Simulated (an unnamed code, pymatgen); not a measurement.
**From a powder pattern to the unit cell**

Radiation: X-rays of λ = 0.4592 Å. One phase. It contains Pb, Eu and Sn.

Simulated with pymatgen: kinematic powder X-ray diffraction, neutral independent atoms without anomalous dispersion, Lorentz-polarisation factor of an unpolarised beam without monochromator; isotropic B of 0.36 Å² (Pb), 0.35 Å² (Eu) and 0.52 Å² (Sn). The library's third form-factor coefficient of Sn was corrected from 2.118 to 2.78. Listed are lines of intensity 0.5 or more between 0° and 20°, the first 20.

```tsv
2θ (°)	I
3.553	12.2
5.803	1.2
7.109	13.6
7.680	14.3
8.588	100.0
10.472	22.0
10.573	27.1
10.672	7.5
11.062	40.4
11.622	3.5
13.161	11.9
13.242	10.1
13.480	6.5
13.637	4.7
14.246	5.7
15.255	15.2
15.394	10.9
15.668	15.3
16.071	1.5
16.269	2.3
```

**Task.** Index the lines, give the cell and say what the absences tell of the space group.

A cell with tetragonal axes accounts for every line: 1/d² = (h² + k²)/a² + l²/c². Least squares over the listed lines gives 1/a² = 0.044055 and 1/c² = 0.004557 Å⁻².

```
2θ (°)  1/d² obs  hkl  1/d² calc
 3.553   0.01823  002    0.01823
 5.803   0.04861  101    0.04861
 7.109   0.07291  004    0.07292
 7.680   0.08508  103    0.08507
 8.588   0.10635  112    0.10634
10.472   0.15798  105    0.15799
10.573   0.16103  114    0.16103
10.672   0.16405  006    0.16407
11.062   0.17623  200    0.17622
11.622   0.19446  202    0.19445
13.161   0.24913  204    0.24914
13.242   0.25219  116    0.25218
13.480   0.26129  213    0.26129
13.637   0.26739  107    0.26737
14.246   0.29167  008    0.29168
15.255   0.33420  215    0.33421
15.394   0.34028  206    0.34029
15.668   0.35243  220    0.35244
16.071   0.37067  222    0.37067
16.269   0.37980  118    0.37979
```

Cell: a = 4.764 Å, c = 14.813 Å; volume 336.2 Å³.

All indices obey h+k+l=2n, so the lattice is body-centred (I). The space group sets no further condition on zones or rows. Absences alone leave I4, I-4, I4/m, I422, I4mm, I-4m2, I-42m and I4/mmm; intensities must choose among them.

The lines alone don't give the cell's content. In the model, 2 formula units of EuSn2Pb2 fill the cell, 33.6 Å³ a site, density 7.94 g/cm³.

The pattern was computed from this structure, EuSn2Pb2, I4/mmm (no. 139):

| site | atom | x | y | z |
| --- | --- | --- | --- | --- |
| 4d | Pb | 1/2 | 0 | 1/4 |
| 2a | Eu | 0 | 0 | 0 |
| 4e | Sn | 1/2 | 1/2 | 0.0967 |

The structure is made up (other elements in a known structure type) and was relaxed with DFT (PBEsol) in that symmetry; it need not be stable. For this simulation it was changed by hand, without relaxation: all axes are scaled by 1.02.

Run times and hardware (EuSn2Pb2), all on 4 threads of Intel Xeon Platinum 8488C (Sapphire Rapids), shared host:

| program | run | level | atoms | k-mesh | cutoff | wall time |
| --- | --- | --- | --- | --- | --- | --- |
| pymatgen | X-ray powder pattern | – | – | – | – | 1.2 s |
| unnamed code | cell relaxation | PBEsol, spin-polarised | 5 | 8×8×8 | 420 eV | 2.1 min |

[Logs are printed without paths, hosts, clocks, repeated set-up lines and the standing remarks that a program may print on its own settings, such as how far it seeks lower states.]

[A formula made up here can match a known compound.]
